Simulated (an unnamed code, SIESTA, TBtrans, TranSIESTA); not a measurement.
# Green-function transport: two Li(110) faces with their outer planes 3.9 Å apart

A study of how the conductance of two Li(110) faces with their outer planes 3.9 Å apart changes with the level of theory. The current runs along the third cell vector; the first and last atoms are layers of the leads.

Method: PBE, numerical atomic orbitals (DZP), PseudoDojo norm-conserving files converted to PSML; other levels are named step by step, in the first sound run; inputs show where later runs differ, in SIESTA 5.4.2, TranSIESTA 5.4.2, TBtrans 5.4.2 and the unnamed code.

### Step 1. The structure

The cell holds 12 atoms: 12 Li. Cell: a = 3.440 Å, b = 2.979 Å, c = 30.657 Å, α = 90.0°, β = 90.0°, γ = 54.7°. Regions: left electrode layer, 4 atoms (4 Li); scattering region, 4 atoms (4 Li); right electrode layer, 4 atoms (4 Li). The structure's axis is c.

Coordinates:

```xyz
12
Lattice="3.4400 0.0000 0.0000 1.7200 2.4324 0.0000 0.0000 0.0000 30.6569" Properties=species:S:1:pos:R:3 pbc="T T T"
Li    0.0000    0.0000    1.2162
Li    1.7200    0.0000    3.6487
Li    0.0000    0.0000    6.0811
Li    1.7200    0.0000    8.5136
Li    0.0000    0.0000   10.9460
Li    1.7200    0.0000   13.3785
Li    0.0000    0.0000   17.2785
Li    1.7200    0.0000   19.7109
Li    0.0000    0.0000   22.1434
Li    1.7200    0.0000   24.5758
Li    0.0000    0.0000   27.0082
Li    1.7200    0.0000   29.4407
```

### Step 2. The electrode

First the electrode alone: a periodic run of one principal layer, saved for the self-energies. Its Fermi level is the reference for all that follows.

Input file ELEC.fdf:

```
SystemLabel ELEC
NumberOfAtoms 4
NumberOfSpecies 1
%block ChemicalSpeciesLabel
  1 3 Li
%endblock ChemicalSpeciesLabel
LatticeConstant 1.0 Ang
%block LatticeVectors
  3.440000 0.000000 0.000000
  1.720000 2.432447 0.000000
  0.000000 0.000000 9.729789
%endblock LatticeVectors
AtomicCoordinatesFormat Ang
%block AtomicCoordinatesAndAtomicSpecies
  0.000000 0.000000 1.216224 1
  1.720000 0.000000 3.648671 1
  0.000000 0.000000 6.081118 1
  1.720000 0.000000 8.513566 1
%endblock AtomicCoordinatesAndAtomicSpecies
XC.Functional GGA
XC.Authors PBE
PAO.BasisSize DZP
PAO.EnergyShift 0.01 Ry
PAO.SplitNorm 0.15
Mesh.Cutoff 300 Ry
ElectronicTemperature 300 K
Spin non-polarized
MaxSCFIterations 200
SCF.MustConverge true
SCF.DM.Tolerance 0.0001
SCF.H.Tolerance 0.001 eV
SCF.Mixer.Method Pulay
SCF.Mixer.Weight 0.05
SCF.Mixer.History 10
WriteMullikenPop 1
PAO.Polarization.NonPerturbative true
%block kgrid.MonkhorstPack
  8 0 0 0.0
  0 10 0 0.0
  0 0 10 0.0
%endblock kgrid.MonkhorstPack
Diag.ParallelOverK true
TS.HS.Save true
TS.DE.Save true
```

The run is started by

```bash
> OMP_NUM_THREADS=1 mpirun -n 4 siesta ELEC.fdf > dzp.lead.out
```

Log:

```text
[set-up: chosen lines alone; mixer, timer, moment and ruler lines and repeats of a warning are left out throughout]
                           *  WELCOME TO SIESTA  *
reinit: Reading from file ELEC.fdf
reinit: System Label: ELEC
Semicore shell(s) with  2 electrons included in the valence for Li
%block PAO.Basis                 # Define Basis set
# WARNING: This information might be incomplete!
Li                    3                    # Species label, number of l-shells
 n=1   0   1                         # n, l, Nzeta
   2.447
   1.000
 n=2   0   2                         # n, l, Nzeta
   8.986      6.783
   1.000      1.000
 n=2   1   1                         # n, l, Nzeta
   8.986
   1.000
%endblock PAO.Basis
siesta: System type = bulk
initatomlists: Number of atoms, orbitals, and projectors:      4    24    32
redata: Spin configuration                          = none
redata: Mesh Cutoff                                 =   300.0000 Ry
redata: Max. number of SCF Iter                     =      200
Total number of electrons:    12.000000
siesta: k-grid: Number of k-points = 449
Attempting to read DM from file... Failed...
InitMesh: MESH = 30 x 30 x 108 = 97200
InitMesh: Mesh cutoff (required, used) =   300.000   315.296 Ry
[...]
iscf     Eharris(eV)        E_KS(eV)     FreeEng(eV)     dDmax    Ef(eV) dHmax(eV)
   scf:    1     -775.497013     -783.423222     -783.427699  0.743180 -6.049094  0.388441
   scf:    2     -783.423380     -783.423301     -783.427776  0.000385 -6.049875  0.367870
   scf:    3     -783.424665     -783.424002     -783.428442  0.006982 -6.063869  0.000390
   scf:    4     -783.424003     -783.424002     -783.428442  0.000119 -6.064103  0.001370
   scf:    5     -783.424002     -783.424002     -783.428442  0.000084 -6.064112  0.002562
mix: Pulay -- inversion failed, > SVD [rank/size] 3 / 4
   scf:    6     -783.424003     -783.424002     -783.428442  0.000049 -6.064156  0.000001
SCF Convergence by DM+H criterion
max |DM_out - DM_in|         :     0.0000489280
max |H_out - H_in|      (eV) :     0.0000010636
SCF cycle converged after 6 iterations
[...]
siesta: E_KS(eV) =             -783.4240
[...]
Max    0.000001    constrained
[...]
siesta: Final energy (eV):
siesta:  Band Struct. =    -450.786746
siesta:       Kinetic =     568.481986
siesta:       Hartree =     195.380530
siesta:         Edftu =       0.000000
siesta:       Eso     =       0.000000
siesta:    Ext. field =       0.000000
siesta:         Exch. =    -171.630004
siesta:         Corr. =     -10.054897
siesta:     Bulk bias =       0.000000
siesta:   Exch.-corr. =    -181.684901
siesta:  Ion-electron =   -1176.447536
siesta:       Ion-ion =    -189.154082
siesta:       Ekinion =       0.000000
siesta: D3 dispersion =       0.000000
siesta:         Total =    -783.424002
siesta:         Fermi =      -6.064156
[...]
WARNING: BASIS_ENTHALPY and BASIS_HARRIS_ENTHALPY files are deprecated. They will be removed in future releases.
[...]
Mulliken Atomic Populations:
Atom #   charge [q] valence [e]  Species
     1     0.000000    3.000000  Li
     2    -0.000000    3.000000  Li
     3    -0.000000    3.000000  Li
     4     0.000000    3.000000  Li
--------------------
 Total    -0.000000
[...]
Job completed
Job completed
```

Elapsed: 4.5 s, on 4 MPI ranks of Intel Xeon Platinum 8375C at 2.90GHz (Ice Lake), shared host; peak memory 0.73 GiB.

Numbers from this step:

| Property | Result |
| --- | --- |
| free energy | -783.4284 eV |
| Fermi energy | -6.064 eV |
| orbitals | 24 |
| largest coupling past the next principal layer | 0 eV |

SIESTA lists orbital radii in bohr. The longest on the lead's atoms, 8.99 bohr, is 4.76 Å, so two such orbitals overlap up to 9.51 Å; the nearest atoms of layers two apart are 12.28 Å apart. The projectors of the pseudopotentials let the Hamiltonian reach a little farther than the overlap.

The open system couples each principal layer to its neighbours alone. The stored Hamiltonian has no element past the next layer.

### Step 3. The junction at zero bias, case PBE, DZP

This step: PBE, numerical atomic orbitals (DZP), PseudoDojo norm-conserving files converted to PSML; open system by non-equilibrium Green functions (TranSIESTA 5.4.2).

Now the junction itself. A periodic cycle gives a start, then the density is found from Green functions with open boundaries, summed on a complex contour that starts below the deepest valence shell.

Input file DEV.fdf:

```
SystemLabel DEV
NumberOfAtoms 12
NumberOfSpecies 1
%block ChemicalSpeciesLabel
  1 3 Li
%endblock ChemicalSpeciesLabel
LatticeConstant 1.0 Ang
%block LatticeVectors
  3.440000 0.000000 0.000000
  1.720000 2.432447 0.000000
  0.000000 0.000000 30.656921
%endblock LatticeVectors
AtomicCoordinatesFormat Ang
%block AtomicCoordinatesAndAtomicSpecies
  0.000000 0.000000 1.216224 1
  1.720000 0.000000 3.648671 1
  0.000000 0.000000 6.081118 1
  1.720000 0.000000 8.513566 1
  0.000000 0.000000 10.946013 1
  1.720000 0.000000 13.378460 1
  0.000000 0.000000 17.278460 1
  1.720000 0.000000 19.710908 1
  0.000000 0.000000 22.143355 1
  1.720000 0.000000 24.575802 1
  0.000000 0.000000 27.008250 1
  1.720000 0.000000 29.440697 1
%endblock AtomicCoordinatesAndAtomicSpecies
XC.Functional GGA
XC.Authors PBE
PAO.BasisSize DZP
PAO.EnergyShift 0.01 Ry
PAO.SplitNorm 0.15
Mesh.Cutoff 300 Ry
ElectronicTemperature 300 K
Spin non-polarized
MaxSCFIterations 200
SCF.MustConverge true
SCF.DM.Tolerance 0.002
SCF.H.Tolerance 0.03 eV
TS.SCF.DM.Tolerance 0.0001
TS.SCF.H.Tolerance 2.205e-04 Ry
SCF.Mixer.Method Pulay
SCF.Mixer.Weight 0.05
SCF.Mixer.History 10
WriteMullikenPop 1
PAO.Polarization.NonPerturbative true
%block kgrid.MonkhorstPack
  8 0 0 0.0
  0 10 0 0.0
  0 0 2 0.0
%endblock kgrid.MonkhorstPack
%block TS.Elecs
  Left
  Right
%endblock TS.Elecs
%block TS.Elec.Left
  HS ELEC.TSHS
  DM-init bulk
  chemical-potential Left
  semi-inf-direction -A3
  electrode-position 1
  bulk true
  Eta 0.0001 eV
  Out-of-core true
  tbt.Out-of-core false
%endblock TS.Elec.Left
%block TS.Elec.Right
  HS ELEC.TSHS
  DM-init bulk
  chemical-potential Right
  semi-inf-direction +A3
  electrode-position end -1
  bulk true
  Eta 0.0001 eV
  Out-of-core true
  tbt.Out-of-core false
%endblock TS.Elec.Right
%block TS.ChemPots
  Left
  Right
%endblock TS.ChemPots
%block TS.ChemPot.Left
  mu V/2
  contour.eq
    begin
      C-Left
      T-Left
    end
%endblock TS.ChemPot.Left
%block TS.Contour.C-Left
  part circle
  from -70.0 eV + V/2 to -10 kT + V/2
  points 40
  method g-legendre
%endblock TS.Contour.C-Left
%block TS.Contour.T-Left
  part tail
  from prev to inf
  points 10
  method g-fermi
%endblock TS.Contour.T-Left
%block TS.ChemPot.Right
  mu -V/2
  contour.eq
    begin
      C-Right
      T-Right
    end
%endblock TS.ChemPot.Right
%block TS.Contour.C-Right
  part circle
  from -70.0 eV - V/2 to -10 kT - V/2
  points 40
  method g-legendre
%endblock TS.Contour.C-Right
%block TS.Contour.T-Right
  part tail
  from prev to inf
  points 10
  method g-fermi
%endblock TS.Contour.T-Right
TS.Elecs.Neglect.Principal true
TS.Contours.Eq.Pole 2.5 eV
%block TS.Contours.nEq
  neq
%endblock TS.Contours.nEq
%block TS.Contour.nEq.neq
  part line
  from -|V|/2 - 5 kT to |V|/2 + 5 kT
  delta 0.02 eV
  method mid-rule
%endblock TS.Contour.nEq.neq
Diag.ParallelOverK true
SaveElectrostaticPotential true
DM.UseSaveDM true
SolutionMethod transiesta
TS.Voltage 0 eV
TS.SCF.dQ.Converge false
TS.Contours.nEq.Eta 0.005 eV
```

The run is started by

```bash
> OMP_NUM_THREADS=1 mpirun -n 4 siesta DEV.fdf > dzp.scf0.out
```

Log:

```text
[set-up: chosen lines alone; mixer, timer, moment and ruler lines and repeats of a warning are left out throughout]
                           *  WELCOME TO SIESTA  *
reinit: Reading from file DEV.fdf
reinit: System Label: DEV
Semicore shell(s) with  2 electrons included in the valence for Li
# WARNING: This information might be incomplete!
siesta: System type = bulk
initatomlists: Number of atoms, orbitals, and projectors:     12    72    96
redata: Spin configuration                          = none
redata: Mesh Cutoff                                 =   300.0000 Ry
redata: Max. number of SCF Iter                     =      200
Total number of electrons:    36.000000
siesta: k-grid: Number of k-points = 93
Electrode: Left has very few k-points in the semi-infinite direction, at least 20 is recommended.
ts: Voltage                                         =    0.0000 Volts
ts: Electronic temperature                          =  300.000000 K
ts: Solution method                                 =    BTD
ts:           >> Electrodes <<
ts: >> Left
ts:   Semi-infinite direction for electrode         = negative wrt. E3
ts:   Chemical shift                                =    0.000000 eV
ts:   Electronic temperature                        =  300.000000 K
ts:   Bulk H, S in electrode region                 =    T
ts: >> Right
ts:   Semi-infinite direction for electrode         = positive wrt. E3
ts:   Chemical shift                                =    0.000000 eV
ts:   Electronic temperature                        =  300.000000 K
ts:   Bulk H, S in electrode region                 =    T
ts:            >> Residual contour <<
ts:    Number of poles                              =   16
ts:          >> Equilibrium contour <<
 Left principal cell is perfect!
 Right principal cell is perfect!
Attempting to read DM, EDM from TSDE file... Failed...
Attempting to read DM from file... Failed...
transiesta: Initialization run using siesta
InitMesh: MESH = 30 x 30 x 320 = 288000
InitMesh: Mesh cutoff (required, used) =   300.000   301.124 Ry
[...]
iscf     Eharris(eV)        E_KS(eV)     FreeEng(eV)     dDmax    Ef(eV) dHmax(eV)
   scf:    1    -2302.003995    -2341.497401    -2341.506900  0.887197 -5.928369 42.055976
   scf:    2    -2115.487484    -2284.643739    -2284.662321  0.096609 -6.810762126.194618
   scf:    3    -2359.649974    -2349.235419    -2349.246350  0.073316 -6.050155  9.863576
   scf:    4    -2349.880119    -2349.829595    -2349.840227  0.009467 -6.009069  1.717913
   scf:    5    -2349.945555    -2349.937352    -2349.948238  0.009067 -6.069879  1.038946
   scf:    6    -2344.439762    -2348.217175    -2348.227261  0.019531 -5.850060  7.683531
   scf:    7    -2350.517556    -2349.632740    -2349.643797  0.010917 -5.944176  3.357662
   scf:    8    -2349.351556    -2349.838517    -2349.849398  0.011112 -6.124754  4.295709
   scf:    9    -2348.546987    -2349.629844    -2349.640241  0.012298 -5.949366  6.673646
   scf:   10    -2348.664706    -2349.191770    -2349.201575  0.004484 -5.888170  9.883750
   scf:   11    -2348.691515    -2349.090329    -2349.098506  0.018922 -5.893800  7.485741
   scf:   12    -2349.530209    -2349.786011    -2349.797597  0.015368 -6.074392  6.670519
   scf:   13    -2350.040655    -2349.961079    -2349.972439  0.002944 -6.066368  2.171418
   scf:   14    -2349.988391    -2349.977710    -2349.989009  0.000862 -6.060714  1.051729
   scf:   15    -2349.986060    -2349.983589    -2349.994845  0.001476 -6.058375  0.510558
   scf:   16    -2349.976716    -2349.981721    -2349.992973  0.001474 -6.054903  0.386796
   scf:   17    -2349.985323    -2349.984912    -2349.996176  0.000958 -6.058532  0.128019
   scf:   18    -2349.984921    -2349.984927    -2349.996198  0.000149 -6.058571  0.085975
   scf:   19    -2349.985011    -2349.984978    -2349.996252  0.000075 -6.058991  0.034359
   scf:   20    -2349.984994    -2349.984993    -2349.996268  0.000056 -6.059164  0.009138
SCF Convergence by DM+H criterion
max |DM_out - DM_in|         :     0.0000556563
max |H_out - H_in|      (eV) :     0.0091383442
SCF cycle converged after 20 iterations
[...]
*  WELCOME TO TRANSIESTA  *
[...]
transiesta: Initializing bulk DM in electrodes.
[...]
transiesta: Charge distribution, target =     36.00000
Total charge                  [Q]  :     35.99976
Device                        [D]  :     11.57438
Left                          [E1] :    11.53687
Left                 / device [C1] :     0.44426
Right                         [E2] :    11.53687
Right                / device [C2] :     0.44426
Other                         [O]  :      0.46313
Excess charge                [dQ]  : -2.35794E-04
ts-q:         D        E1        C1        E2        C2         dQ
ts-q:    11.610    11.537     0.447    11.537     0.449  0.430E-01
[...]
iscf     Eharris(eV)        E_KS(eV)     FreeEng(eV)     dDmax    Ef(eV) dHmax(eV)
ts-scf:    1    -2472.966791    -2472.569318    -2472.569318  0.008469 -6.059164  1.223756
ts-q:    11.341    11.537     0.360    11.537     0.307 -0.456E+00
[... further lines left out ...]
ts-q:    11.585    11.537     0.444    11.537     0.444  0.928E-02
ts-scf:    5    -2472.148703    -2472.233447    -2472.233447  0.001431 -6.059164  0.241350
ts-q:    11.577    11.537     0.442    11.537     0.442 -0.160E-02
ts-scf:    6    -2471.993239    -2472.114909    -2472.114909  0.002177 -6.059164  0.110998
ts-q:    11.593    11.537     0.445    11.537     0.447  0.226E-01
ts-scf:    7    -2472.680519    -2472.401505    -2472.401505  0.005585 -6.059164  0.785056
ts-q:    11.570    11.537     0.442    11.537     0.441 -0.991E-02
ts-scf:    8    -2471.729448    -2472.074923    -2472.074923  0.009410 -6.059164  0.402529
ts-q:    11.567    11.537     0.441    11.537     0.440 -0.144E-01
ts-scf:    9    -2471.975764    -2472.026359    -2472.026359  0.001319 -6.059164  0.558943
ts-q:    11.587    11.537     0.445    11.537     0.446  0.153E-01
ts-scf:   10    -2472.636135    -2472.334391    -2472.334391  0.008781 -6.059164  0.463069
mix: Pulay -- inversion failed, > SVD [rank/size] 7 / 9
ts-q:    11.577    11.537     0.443    11.537     0.443 -0.682E-03
ts-scf:   11    -2471.987615    -2472.163535    -2472.163535  0.004316 -6.059164  0.079093
ts-q:    11.578    11.537     0.443    11.537     0.443  0.180E-02
ts-scf:   12    -2472.199100    -2472.181117    -2472.181117  0.000740 -6.059164  0.037554
ts-q:    11.576    11.537     0.443    11.537     0.443 -0.132E-02
ts-scf:   13    -2472.116359    -2472.149123    -2472.149123  0.000946 -6.059164  0.113925
ts-q:    11.576    11.537     0.443    11.537     0.443 -0.113E-02
ts-scf:   14    -2472.153248    -2472.151164    -2472.151164  0.000069 -6.059164  0.105808
ts-q:    11.578    11.537     0.443    11.537     0.443  0.158E-02
ts-scf:   15    -2472.206104    -2472.178423    -2472.178423  0.000973 -6.059164  0.009135
ts-q:    11.578    11.537     0.443    11.537     0.443  0.138E-02
ts-scf:   16    -2472.174226    -2472.176343    -2472.176343  0.000071 -6.059164  0.000691
SCF Convergence by DM+H criterion
max |DM_out - DM_in|         :     0.0000712118
max |H_out - H_in|      (eV) :     0.0006914121
     Q(TS) - Q(dev)          :     0.0013797630
SCF cycle converged after 16 iterations
[...]
siesta: E_KS(eV) =            -2349.8953
[...]
Max    0.199649    constrained
[...]
Max    0.199649    constrained
[...]
transiesta: Charge distribution, target =     36.00000
Total charge                  [Q]  :     36.00138
Device                        [D]  :     11.57817
Left                          [E1] :    11.53687
Left                 / device [C1] :     0.44317
Right                         [E2] :    11.53687
Right                / device [C2] :     0.44317
Other                         [O]  :      0.46313
Excess charge                [dQ]  :  1.37976E-03
[...]
siesta: Final energy (eV):
siesta:  Band Struct. =   -1354.187085
siesta:       Kinetic =    1704.119869
siesta:       Hartree =     665.467112
siesta:         Edftu =       0.000000
siesta:       Eso     =       0.000000
siesta:    Ext. field =       0.000000
siesta:         Exch. =    -514.314868
siesta:         Corr. =     -30.059380
siesta:     Bulk bias =       0.000000
siesta:   Exch.-corr. =    -544.374249
siesta:  Ion-electron =   -3689.375672
siesta:       Ion-ion =    -485.732339
siesta:       Ekinion =       0.000000
siesta: D3 dispersion =       0.000000
siesta:         Total =   -2349.895279
ts:         E-dN  =       0.000000
ts:     Band Stru =    -454.125194
ts:       Kinetic =     567.996112
ts:      Ion-elec =   -2675.532980
ts:         Total =   -2472.176343
siesta:         Fermi =      -6.059164
siesta: Atomic forces (eV/Ang):
siesta:      1   -0.000000   -0.000000   -0.001201
siesta:      2   -0.000000    0.000000   -0.002369
siesta:      3   -0.000000   -0.000000    0.004321
siesta:      4   -0.000000    0.000000   -0.020962
siesta:      5    0.000000    0.000000    0.050548
siesta:      6    0.000000    0.000000    0.199562
siesta:      7    0.000000    0.000000   -0.199649
siesta:      8    0.000000    0.000000   -0.050585
siesta:      9   -0.000000    0.000000    0.020950
siesta:     10   -0.000000   -0.000000   -0.004288
siesta:     11   -0.000000   -0.000000    0.002419
siesta:     12   -0.000000    0.000000    0.001251
siesta: ----------------------------------------
siesta:    Tot   -0.000000    0.000000   -0.000001
[...]
WARNING: BASIS_ENTHALPY and BASIS_HARRIS_ENTHALPY files are deprecated. They will be removed in future releases.
[...]
Mulliken Atomic Populations:
Atom #   charge [q] valence [e]  Species
     1     0.000000    3.000000  Li
     2     0.000001    2.999999  Li
     3    -0.000262    3.000262  Li
     4     0.010243    2.989757  Li
     5     0.023305    2.976695  Li
     6    -0.033973    3.033973  Li
     7    -0.033970    3.033970  Li
     8     0.023295    2.976705  Li
     9     0.010243    2.989757  Li
    10    -0.000263    3.000263  Li
    11     0.000001    2.999999  Li
    12     0.000000    3.000000  Li
--------------------
 Total    -0.001380
[...]
Job completed
Job completed
```

Wall time 35 s (4 MPI ranks); peak memory 0.86 GiB.

Numbers from this step:

- orbitals: 72
- excess charge of the open region: 0.00138 e

The open region is not held to a fixed charge; it ends 0.0014 electron over neutrality, which is small.

(Continued in part 2 of 4.)

[Logs are printed without paths, hosts, clocks, repeated set-up lines and the standing remarks that a program may print on its own settings, such as how far it seeks lower states.]

[Hosts, paths, dates, database ids (printed as entryN), source tags and the programs' standing remarks are cut or masked in the printed files.]

[The hand estimate by Mott's formula is printed only where it lies within 25 % of the full integral.]
